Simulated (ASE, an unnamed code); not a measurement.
# Relaxing hcp Zr, an end member of the Hf–Zr series (288 atoms)

How does hcp Zr, an end member of the Hf–Zr series (288 atoms) relax, and what do bonds, charges and levels look like afterwards?

Method: Kohn-Sham DFT, revPBE, PAW (set soft_2), localised support functions (medium), in the unnamed code.

## Step 1: Set-up

The cell holds 288 atoms: 288 Zr. Its edges and angles: a = 19.392 Å, b = 19.392 Å, c = 20.588 Å, α = 90.0°, β = 90.0°, γ = 120.0°. It derives from Zr. Hcp Hf, 6 x 6 x 4 conventional cells, 288 of 288 Hf sites given to Zr at random (x = 1.000), lattice by Vegard's rule (a = 3.232 Å, c = 5.147 Å); not relaxed, displaced by a Gaussian of 0.02 Å.

Limits known from the start: The Brillouin zone is sampled at Γ only, in a cell whose shortest periodic width is 17 Å.

## Step 2: Relaxation

The atoms are relaxed in the fixed cell, aiming at the force tolerance of the input.

input.yaml

```yaml
crystal:
  lattice:
    - [19.392, 0.0, 0.0]
    - [-9.696, 16.79396, 0.0]
    - [0.0, 0.0, 20.588]
  atoms:
    - { symbol: Zr, position: [0.00054, 0.00197, 0.99927] }
    - { symbol: Zr, position: [0.05582, 0.11217, 0.12355] }
    - { symbol: Zr, position: [0.00041, 0.00148, 0.25047] }
    - { symbol: Zr, position: [0.05673, 0.11156, 0.3743] }
    [... 278 atom lines left out ...]
    - { symbol: Zr, position: [0.83484, 0.83464, 0.24958] }
    - { symbol: Zr, position: [0.88988, 0.9452, 0.37338] }
    - { symbol: Zr, position: [0.83196, 0.83372, 0.50054] }
    - { symbol: Zr, position: [0.8891, 0.94458, 0.62609] }
    - { symbol: Zr, position: [0.83354, 0.83579, 0.74892] }
    - { symbol: Zr, position: [0.8905, 0.94574, 0.8757] }
kpoints:
  mp_grid: { grid: [1, 1, 1] }
hamiltonian:
  xc: revpbe
scf:
  occupations: { method: methfessel_paxton, width: 0.15 }
  eigensolver: { kind: { support_functions: { accuracy: medium } } }
  max_iter: 150
output:
  forces: true
relax:
  f_tol: 0.05
  max_steps: 44
```

On the command line:

```sh
$ dft run input.yaml --threads 32 --pin off --max-ram 143360MiB --backend cuda --events-out ev --progress --plain --runs-dir out
```

Run time: 34 s. Hardware: 1 × NVIDIA GB200 with 32 threads of Arm Neoverse V2, shared host; peak memory 2.7 GiB; 87 s of CPU time.

That memory is the host's; the program planned up to 14.6 GiB on the GPU. Forces of this run were stored rounded, and per-atom blocks of the log weren't kept.

The program notes that the band table was not solved further than the SCF left it and it switched symmetry off.

The steps of the relaxation:

| step | energy less that of the first step (eV) | largest force component (eV/Å) |
| --- | --- | --- |
| 1 | 0.0000 | 0.4331 |
| 2 | 0.2015 | 0.5193 |
| 3 | -1.0207 | 0.0521 |
| 4 | -1.0480 | 0.0067 |

Relaxation step 2 was tried and not accepted.

The atoms that moved most (Å):

| atom | dx | dy | dz | length |
| --- | --- | --- | --- | --- |
| Zr222 | -0.053 | -0.045 | -0.054 | 0.088 |
| Zr20 | -0.023 | -0.013 | -0.069 | 0.074 |
| Zr165 | 0.054 | 0.040 | 0.027 | 0.073 |
| Zr177 | 0.061 | 0.020 | -0.034 | 0.073 |
| Zr224 | 0.017 | 0.034 | -0.059 | 0.070 |
| Zr88 | 0.017 | 0.037 | 0.055 | 0.068 |
| Zr8 | -0.045 | -0.029 | 0.037 | 0.065 |
| Zr64 | 0.058 | 0.003 | 0.023 | 0.063 |

The relaxation changed the energy by -3.64 meV/atom, and atoms moved by 0.036 Å r.m.s., 0.088 Å at most.

## Step 3: Local order after relaxation

Density 6.51 g/cm³, 23.28 Å³ an atom.

Pair distribution function in bins of 0.1 Å:

| r (Å) | total |
| --- | --- |
| 3.05 | 0.00 |
| 3.15 | 11.00 |
| 3.25 | 10.70 |
| 3.35 | 0.00 |
| 3.45 | 0.00 |
| 3.55 | 0.00 |
| 3.65 | 0.00 |
| 3.75 | 0.00 |
| 3.85 | 0.00 |
| 3.95 | 0.00 |
| 4.05 | 0.00 |
| 4.15 | 0.00 |
| 4.25 | 0.00 |
| 4.35 | 0.00 |
| 4.45 | 0.00 |
| 4.55 | 5.43 |
| 4.65 | 0.00 |
| 4.75 | 0.00 |
| 4.85 | 0.00 |
| 4.95 | 0.00 |
| 5.05 | 0.00 |
| 5.15 | 1.41 |
| 5.25 | 0.00 |
| 5.35 | 0.00 |
| 5.45 | 0.00 |
| 5.55 | 10.50 |
| 5.65 | 0.21 |
| 5.75 | 0.00 |
| 5.85 | 0.00 |
| 5.95 | 0.00 |
| 6.05 | 6.02 |
| 6.15 | 0.00 |
| 6.25 | 0.00 |
| 6.35 | 0.00 |
| 6.45 | 2.65 |
| 6.55 | 0.00 |
| 6.65 | 0.00 |
| 6.75 | 0.00 |
| 6.85 | 0.00 |
| 6.95 | 0.00 |
| 7.05 | 0.00 |
| 7.15 | 0.06 |
| 7.25 | 4.20 |
| 7.35 | 0.00 |

Bonds by pair of elements; cutoffs follow the first minimum of g(r), held within bounds set by covalent radii, and pairs that aren't listed don't count as bonded:

| pair A-B | cutoff (Å) | bonds | mean length (Å) | spread (Å) | shortest (Å) | B about A | A about B |
| --- | --- | --- | --- | --- | --- | --- | --- |
| Zr-Zr | 3.62 | 1728 | 3.21 | 0.027 | 3.18 | 12 | 12 |

How many atoms have how many bonded neighbours:

| element | mean | 12 |
| --- | --- | --- |
| Zr | 12 | 288 |

The first maximum of g(r) stands at about 3.20 Å. With the cutoffs above, all Zr atoms have 12 bonded neighbours.

## Step 4: Single point at the relaxed geometry

The electronic structure is read at the final geometry, in a run of its own.

input.yaml

```yaml
crystal:
  lattice:
    - [19.392, 0.0, 0.0]
    - [-9.696, 16.79396, 0.0]
    - [0.0, 0.0, 20.588]
  atoms:
    - { symbol: Zr, position: [0.99996, 0.99998, 5.0e-05] }
    - { symbol: Zr, position: [0.05549, 0.11107, 0.12502] }
    - { symbol: Zr, position: [0.99995, 0.99997, 0.24998] }
    - { symbol: Zr, position: [0.05547, 0.11112, 0.37501] }
    [... 278 atom lines left out ...]
    - { symbol: Zr, position: [0.83326, 0.83326, 0.24996] }
    - { symbol: Zr, position: [0.88886, 0.94446, 0.37495] }
    - { symbol: Zr, position: [0.83316, 0.83341, 0.50001] }
    - { symbol: Zr, position: [0.88864, 0.94444, 0.62498] }
    - { symbol: Zr, position: [0.8331, 0.83336, 0.74999] }
    - { symbol: Zr, position: [0.88877, 0.94435, 0.87503] }
kpoints:
  mp_grid: { grid: [1, 1, 1] }
hamiltonian:
  xc: revpbe
scf:
  occupations: { method: methfessel_paxton, width: 0.15 }
  eigensolver: { kind: { support_functions: { accuracy: medium } } }
  max_iter: 150
output:
  forces: true
  stress: true
  populations: true
  dos:
    method: { smearing: { sigma: 0.08 } }
    de: 0.1
    projected: { site_lists: { Zr: [Zr] } }
  eigenvalues: true
  write_density: true
  write_potential: true
  volumetric_format: npy
```

Elapsed: 19 s, on 1 × NVIDIA GB200 with 32 threads; peak memory 4.2 GiB; 48 s of CPU time.

That memory is the host's; the program planned up to 14.6 GiB on the GPU.

Read from the output:

```yaml
free_energy: -1206342.9235 eV
free_energy_per_atom: -4188.6907 eV/atom
scf_cycles: 10
pressure: 1.835 GPa
r_m_s_force_component: 0.00197 eV/Å
longest_force: 0.00877 eV/Å
fermi_energy: 14.13 eV
levels_partly_filled_by_over_2_per_cent: 38
spilling_of_the_projection: 0.006094
```

The mean of these charges, 0.073 e, is only the charge that the projection spills.

Löwdin charges by element (they lack the spilled electrons, 0.073 e an atom on average):

| element | coordination | atoms | mean charge (e) | spread | least | most |
| --- | --- | --- | --- | --- | --- | --- |
| Zr | all | 288 | 0.0731 | 1.0e-4 | 0.0729 | 0.0734 |

Density of states as counts of states in windows of 1 eV (from the Fermi level), total and some projections:

| from (eV) | to (eV) | total | Zr d | Zr s |
| --- | --- | --- | --- | --- |
| -18 | -6 | 0.0 | 0.0 | 0.0 |
| -6 | -5 | 13.2 | 0.1 | 12.9 |
| -5 | -4 | 32.0 | 1.3 | 29.8 |
| -4 | -3 | 118.3 | 41.1 | 73.9 |
| -3 | -2 | 330.2 | 260.6 | 63.4 |
| -2 | -1 | 323.0 | 287.2 | 24.8 |

The curve was stored every 0.10 eV, coarse against its broadening of 0.08 eV, so these counts are rough.

The stored curve holds about 1138 of the 3456 electrons; the rest, give or take the few that broadening carries across the Fermi level, lie in deeper levels below its range.

Not all projections were asked for or kept, so they needn't add up to the total.

The levels nearest the highest filled one (over half full), pooled over k-points and spins:

| level less the highest filled one (eV) | occupation |
| --- | --- |
| -0.0619 | 1.82 |
| -0.0618 | 1.82 |
| -0.0617 | 1.82 |
| -0.0616 | 1.82 |
| -2.0e-4 | 1.28 |
| 0 | 1.28 |
| 0.0495 | 0.733 |
| 0.0496 | 0.732 |
| 0.0517 | 0.709 |
| 0.0518 | 0.708 |
| 0.0527 | 0.699 |
| 0.0528 | 0.698 |

Löwdin charges run from +0.07 to +0.07 e, about a mean that is the spilled charge alone. Among metals such projection charges depend strongly on the orbitals used and are no measure of ionicity.

## Step 5: What came out

| Property | Result |
| --- | --- |
| energy change in the relaxation | -3.639 meV/atom |
| r.m.s. displacement | 0.036 Å |
| largest displacement | 0.088 Å |
| free energy per atom | -4188.6907 eV/atom |
| density | 6.507 g/cm³ |
| pressure | 1.835 GPa |
| r.m.s. force component | 0.00197 eV/Å |
| wall time of the 2 DFT runs | 53 s |

In words: Relaxation lowers the energy by 3.64 meV/atom and moves atoms by 0.036 Å r.m.s. By the final cutoffs no bond was broken or made. The r.m.s. move is of the size of the random displacements put into the start (0.035 Å r.m.s. in three dimensions). From the first step to the last the energy fell by 1.048 eV, and the largest move was 0.09 Å (Zr222). With the cutoffs above, all Zr atoms have 12 bonded neighbours. 38 levels are partly filled, by over 2 % (at Γ alone), as in a metal.

**Limits.** The pressure of 1.8 GPa shows the cell to be compressed for this functional.

[Logs are printed without paths, hosts, clocks, repeated set-up lines and the standing remarks that a program may print on its own settings, such as how far it seeks lower states.]

[Hosts, paths, dates, database ids (printed as entryN), source tags and the programs' standing remarks are cut or masked in the printed files.]
